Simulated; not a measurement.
# CaO/NaF: band offsets and transmission through a thin layer, part 4 of 5

Wanted: offsets, T(E) and decay with thickness for CaO/NaF. The lead is CaO rock salt(001) and the layer set into it NaF rock salt(001), on a common net of side 3.369 Å (-1.4 % and +1.4 % against typed lattice constants near PBE's). Layer spacings come from each crystal relaxed along the normal on that net, and the joins take the mean spacing. The first steps treat the bulk crystals alone.

PBE DFT, plane waves, PAW files (the session's first sound run).

So far. Step 9 (T(E) of the stack, stack CaO 8 / NaF 7, barrier …): At the listed wavevectors the lead's channels close after -0.06 eV and open again at +3.63 eV (grid energies). At +3.83 eV, 0.2 eV over the upper of these grid energies, the mean transmission is 1.5e-15, and at -0.26 eV it is 5.3e-8. In the worse lead the potential repeats within 0.9 meV, which the program lets pass. Step 11 (Aligning the bands): The valence offset is -3.34 eV.

**13. Relaxation**

This step: PBE DFT, plane waves, PAW files.

The stack is relaxed at a fixed cell, since the spacings at the joins were only estimated. The total length stays as laid. The atoms in the middle of the lead are held.

input.yaml reads:

```yaml
crystal:
  lattice:
    - [3.369, 0.0, 0.0]
    - [0.0, 3.369, 0.0]
    - [1.6845, 1.6845, 35.8275768509]
  atoms:
    - { symbol: O, position: [0.0, 0.0, 0.0] }
    - { symbol: Ca, position: [0.5, 0.5, 0.0] }
    - { symbol: O, position: [0.4660082316, 0.4660082316, 0.0679835368] }
    - { symbol: Ca, position: [-0.0339917684, -0.0339917684, 0.0679835368] }
    - { symbol: O, position: [-0.0679835368, -0.0679835368, 0.1359670737] }
    - { symbol: Ca, position: [0.4320164632, 0.4320164632, 0.1359670737] }
    - { symbol: O, position: [0.3980246947, 0.3980246947, 0.2039506105] }
    - { symbol: Ca, position: [-0.1019753053, -0.1019753053, 0.2039506105] }
    - { symbol: O, position: [-0.1359670737, -0.1359670737, 0.2719341474] }
    - { symbol: Ca, position: [0.3640329263, 0.3640329263, 0.2719341474] }
    - { symbol: O, position: [0.3300411579, 0.3300411579, 0.3399176842] }
    - { symbol: Ca, position: [-0.1699588421, -0.1699588421, 0.3399176842] }
    - { symbol: O, position: [-0.2039506105, -0.2039506105, 0.407901221] }
    - { symbol: Ca, position: [0.2960493895, 0.2960493895, 0.407901221] }
    - { symbol: O, position: [0.2620576211, 0.2620576211, 0.4758847579] }
    - { symbol: Ca, position: [-0.2379423789, -0.2379423789, 0.4758847579] }
    - { symbol: F, position: [-0.2712286812, -0.2712286812, 0.5424573624] }
    - { symbol: Na, position: [0.2287713188, 0.2287713188, 0.5424573624] }
    - { symbol: F, position: [0.1961904827, 0.1961904827, 0.6076190346] }
    - { symbol: Na, position: [-0.3038095173, -0.3038095173, 0.6076190346] }
    - { symbol: F, position: [-0.3363903534, -0.3363903534, 0.6727807068] }
    - { symbol: Na, position: [0.1636096466, 0.1636096466, 0.6727807068] }
    - { symbol: F, position: [0.1310288105, 0.1310288105, 0.7379423789] }
    - { symbol: Na, position: [-0.3689711895, -0.3689711895, 0.7379423789] }
    - { symbol: F, position: [-0.4015520256, -0.4015520256, 0.8031040511] }
    - { symbol: Na, position: [0.0984479744, 0.0984479744, 0.8031040511] }
    - { symbol: F, position: [0.0658671383, 0.0658671383, 0.8682657233] }
    - { symbol: Na, position: [-0.4341328617, -0.4341328617, 0.8682657233] }
    - { symbol: F, position: [-0.4667136977, -0.4667136977, 0.9334273955] }
    - { symbol: Na, position: [0.0332863023, 0.0332863023, 0.9334273955] }
kpoints:
  mp_grid: { grid: [8, 8, 1] }
scf:
  occupations: { method: fixed }
  max_iter: 120
hamiltonian:
  xc: pbe
relax:
  f_tol: 0.03
  max_steps: 40
  constraints: [{ sites: [2, 3, 4, 5, 6, 7, 8, 9, 10, 11, 12, 13] }]
output:
  forces: true
```

The run is started by

```bash
dft run input.yaml --threads 4 --pin off --max-ram 10240MiB --backend cpu --events-out ev --progress --plain --runs-dir out
```

Numbers of over 12 decimals in the logs are rounded to 6 here.

Log:

```text
[...]
Crystal: 30 atoms, lattice volume = 406.649 Å³
Basis set: ecut = 420 eV, 7971 PW (Γ), exchange–correlation on 48×48×486 points (8 copies of the dense FFT grid, shifted against one another)
Bands: 150, of which v1, the nominal top of the filled ones, is band 120 counted from 1 (119 counted from 0)
Symmetry: 4 space group operations
k-points: 21 of 64
[...]
SCF iter   1: F=—  HF=-35183.565442 eV  |F-HF|=—  |Δ(HF+E_count)|=         —  Δρ=9.20e-4  dr2=6.88e-2  ethr=1.77e-3  ⟨swp⟩=5.7  Hψ=11526  notcnv=0  defer=575
[...]
SCF iter   6: F=-35183.539434 eV  HF=-35183.539440 eV  |F-HF|=6.80e-6  |Δ(HF+E_count)|=   1.04e-5  Δρ=6.71e-5  dr2=1.44e-5  ethr=9.37e-9  ⟨swp⟩=4.1  Hψ=9162  notcnv=0
SCF 1 converged in 6 iterations: F = -35183.539434 eV  dr2 = 1.44e-5
[...]
relax step   1: F+E_penalty+E_count = -35183.53943362 eV  Δ(F+E_penalty+E_count) = +0.000e0 eV  max|allowed force component| = 1.675e-1 eV/Å  Δτ_max = 0.0000 Å  (6 SCF iters, dr2 threshold 2.25e-5 eV, accepted)
[...]
SCF iter   6: F=-35183.547999 eV  HF=-35183.548000 eV  |F-HF|=2.98e-7  |Δ(HF+E_count)|=   7.21e-7  Δρ=1.38e-5  dr2=5.20e-7  ethr=7.31e-10  ⟨swp⟩=3.9  Hψ=8458  notcnv=0
SCF 2 converged in 6 iterations: F = -35183.547999 eV  dr2 = 5.20e-7
relax step   2: F+E_penalty+E_count = -35183.54799932 eV  Δ(F+E_penalty+E_count) = -8.566e-3 eV  max|allowed force component| = 5.114e-2 eV/Å  Δτ_max = 0.0193 Å  (6 SCF iters, dr2 threshold 1.75e-6 eV, accepted)
SCF iter   1: F=—  HF=-35183.550825 eV  |F-HF|=—  |Δ(HF+E_count)|=         —  Δρ=9.04e-4  dr2=4.27e-3  ethr=1.60e-5  ⟨swp⟩=5.0  Hψ=5332  notcnv=0  defer=588
[...]
SCF iter   7: F=-35183.549477 eV  HF=-35183.549477 eV  |F-HF|=1.53e-9  |Δ(HF+E_count)|=   2.56e-8  Δρ=2.47e-6  dr2=1.61e-8  ethr=4.17e-11  ⟨swp⟩=4.0  Hψ=8635  notcnv=0
SCF 3 converged in 7 iterations: F = -35183.549477 eV  dr2 = 1.61e-8
relax step   3: F+E_penalty+E_count = -35183.54947729 eV  Δ(F+E_penalty+E_count) = -1.478e-3 eV  max|allowed force component| = 7.341e-3 eV/Å  Δτ_max = 0.0109 Å  (7 SCF iters, accepted)
SCF converged after 7 iterations
Free energy (F): -35183.549477 eV
[...]
Internal energy: -35183.549477 eV  (E = F + TS)
E sigma→0 (E₀):  -35183.549477 eV
Fermi energy:    5.928897 eV
[...]
--- Forces (eV/Å), atoms counted from 1 ---
  atom   1  O      0.00000530     0.00000530     0.00290365
  atom   2  Ca     0.00000801     0.00000801    -0.00282575
  atom   3  O     -0.00000324    -0.00000324    -0.02052670
  atom   4  Ca    -0.00000428    -0.00000428     0.03760412
  atom   5  O      0.00000018     0.00000018     0.01147329
  atom   6  Ca     0.00000018     0.00000018     0.00444937
  atom   7  O     -0.00000003    -0.00000003    -0.00114411
  atom   8  Ca     0.00000005     0.00000005    -0.00016967
  atom   9  O      0.00000003     0.00000003     0.00114411
  atom  10  Ca    -0.00000005    -0.00000005     0.00016967
  atom  11  O     -0.00000018    -0.00000018    -0.01147329
  atom  12  Ca    -0.00000018    -0.00000018    -0.00444937
  atom  13  O      0.00000324     0.00000324     0.02052670
  atom  14  Ca     0.00000428     0.00000428    -0.03760412
  atom  15  O     -0.00000530    -0.00000530    -0.00290365
  atom  16  Ca    -0.00000801    -0.00000801     0.00282575
  atom  17  F      0.00000163     0.00000163     0.00226851
  atom  18  Na     0.00000111     0.00000111     0.00734134
  atom  19  F      0.00000083     0.00000083     0.00337725
  atom  20  Na    -0.00000018    -0.00000018     0.00357899
  atom  21  F      0.00000005     0.00000005     0.00219002
  atom  22  Na    -0.00000043    -0.00000043    -0.00195074
  atom  23  F      0.00000000     0.00000000     0.00000000
  atom  24  Na    -0.00000000    -0.00000000     0.00000000
  atom  25  F     -0.00000005    -0.00000005    -0.00219002
  atom  26  Na     0.00000043     0.00000043     0.00195074
  atom  27  F     -0.00000083    -0.00000083    -0.00337725
  atom  28  Na     0.00000018     0.00000018    -0.00357899
  atom  29  F     -0.00000163    -0.00000163    -0.00226851
  atom  30  Na    -0.00000111    -0.00000111    -0.00734134
  max |Σ_I F_I| component: 5.20e-18 eV/Å
--- Relaxed structure (3 steps of the walk, 3 accepted, 0 SCFs on fresh bases) ---
  F+E_penalty+E_count = -35183.54947729 eV   max|allowed force component| = 7.341e-3 eV/Å
  atoms:
    - { symbol: O, position: [-0.000423592, -0.000423592, 0.00084524] }
    - { symbol: Ca, position: [0.499635, 0.499635, 0.000727161] }
    - { symbol: O, position: [0.466008, 0.466008, 0.067984] }
    - { symbol: Ca, position: [-0.033992, -0.033992, 0.067984] }
    - { symbol: O, position: [-0.067984, -0.067984, 0.135967] }
    - { symbol: Ca, position: [0.432016, 0.432016, 0.135967] }
    - { symbol: O, position: [0.398025, 0.398025, 0.20395061049] }
    - { symbol: Ca, position: [-0.101975, -0.101975, 0.20395061049] }
    - { symbol: O, position: [-0.135967, -0.135967, 0.27193414739] }
    - { symbol: Ca, position: [0.364033, 0.364033, 0.27193414739] }
    - { symbol: O, position: [0.330041, 0.330041, 0.33991768419] }
    - { symbol: Ca, position: [-0.169959, -0.169959, 0.33991768419] }
    - { symbol: O, position: [-0.203951, -0.203951, 0.40790122104] }
    - { symbol: Ca, position: [0.296049, 0.296049, 0.40790122104] }
    - { symbol: O, position: [0.262481, 0.262481, 0.475040] }
    - { symbol: Ca, position: [-0.237578, -0.237578, 0.475158] }
    - { symbol: F, position: [-0.271451, -0.271451, 0.542902] }
    - { symbol: Na, position: [0.228833, 0.228833, 0.542333] }
    - { symbol: F, position: [0.196126, 0.196126, 0.607747] }
    - { symbol: Na, position: [-0.303929, -0.303929, 0.607856] }
    - { symbol: F, position: [-0.336436, -0.336436, 0.672871] }
    - { symbol: Na, position: [0.163567, 0.163567, 0.672864] }
    - { symbol: F, position: [0.131029, 0.131029, 0.73794237894] }
    - { symbol: Na, position: [-0.368971, -0.368971, 0.73794237894] }
    - { symbol: F, position: [-0.401506, -0.401506, 0.803013] }
    - { symbol: Na, position: [0.098490, 0.098490, 0.803021] }
    - { symbol: F, position: [0.065932, 0.065932, 0.868138] }
    - { symbol: Na, position: [-0.434013, -0.434013, 0.868028] }
    - { symbol: F, position: [-0.466491, -0.466491, 0.932983] }
    - { symbol: Na, position: [0.033225, 0.033225, 0.933551] }
```

Wall time 36 s (4 threads of Arm Neoverse V2, shared host); peak memory 1.8 GiB; 2.4 min of CPU time.

Step by step:

| step | energy less that of the first step (eV) | largest force component (eV/Å) |
| --- | --- | --- |
| 1 | 0.0000 | 0.1675 |
| 2 | -0.0086 | 0.0511 |
| 3 | -0.0100 | 0.0073 |

The atoms that moved most (Å):

| atom | dx | dy | dz | length |
| --- | --- | --- | --- | --- |
| O15 | 0.000 | 0.000 | -0.030 | 0.030 |
| O1 | 0.000 | 0.000 | 0.030 | 0.030 |
| Ca16 | 0.000 | 0.000 | -0.026 | 0.026 |
| Ca2 | 0.000 | 0.000 | 0.026 | 0.026 |
| F29 | 0.000 | 0.000 | -0.016 | 0.016 |
| F17 | 0.000 | 0.000 | 0.016 | 0.016 |
| Na28 | 0.000 | 0.000 | -0.008 | 0.008 |
| Na20 | 0.000 | 0.000 | 0.008 | 0.008 |

Final coordinates:

```cif
data_structure
_symmetry_space_group_name_H-M 'P 1'
_symmetry_Int_Tables_number 1
_cell_length_a 3.3690
_cell_length_b 3.3690
_cell_length_c 35.9067
_cell_angle_alpha 87.311
_cell_angle_beta 87.311
_cell_angle_gamma 90.000
_cell_volume 406.65
loop_
_atom_site_label
_atom_site_type_symbol
_atom_site_fract_x
_atom_site_fract_y
_atom_site_fract_z
_atom_site_occupancy
O1 O 0.99958 0.99958 0.00085 1
Ca2 Ca 0.49964 0.49964 0.00073 1
O3 O 0.46601 0.46601 0.06798 1
Ca4 Ca 0.96601 0.96601 0.06798 1
O5 O 0.93202 0.93202 0.13597 1
Ca6 Ca 0.43202 0.43202 0.13597 1
O7 O 0.39802 0.39802 0.20395 1
Ca8 Ca 0.89802 0.89802 0.20395 1
O9 O 0.86403 0.86403 0.27193 1
Ca10 Ca 0.36403 0.36403 0.27193 1
O11 O 0.33004 0.33004 0.33992 1
Ca12 Ca 0.83004 0.83004 0.33992 1
O13 O 0.79605 0.79605 0.40790 1
Ca14 Ca 0.29605 0.29605 0.40790 1
O15 O 0.26248 0.26248 0.47504 1
Ca16 Ca 0.76242 0.76242 0.47516 1
F17 F 0.72855 0.72855 0.54290 1
Na18 Na 0.22883 0.22883 0.54233 1
F19 F 0.19613 0.19613 0.60775 1
Na20 Na 0.69607 0.69607 0.60786 1
F21 F 0.66356 0.66356 0.67287 1
Na22 Na 0.16357 0.16357 0.67286 1
F23 F 0.13103 0.13103 0.73794 1
Na24 Na 0.63103 0.63103 0.73794 1
F25 F 0.59849 0.59849 0.80301 1
Na26 Na 0.09849 0.09849 0.80302 1
F27 F 0.06593 0.06593 0.86814 1
Na28 Na 0.56599 0.56599 0.86803 1
F29 F 0.53351 0.53351 0.93298 1
Na30 Na 0.03322 0.03322 0.93355 1
```

Numbers from this step:

```
free energy  : -35183.5495 eV
Fermi energy : 5.929 eV
```

The largest force component on a free atom ends at 0.0073 eV/Å.

(Continued in part 5 of 5.)

[Logs are printed without paths, hosts, clocks, repeated set-up lines and the standing remarks that a program may print on its own settings, such as how far it seeks lower states.]

[Hosts, paths, dates, database ids (printed as entryN), source tags and the programs' standing remarks are cut or masked in the printed files.]
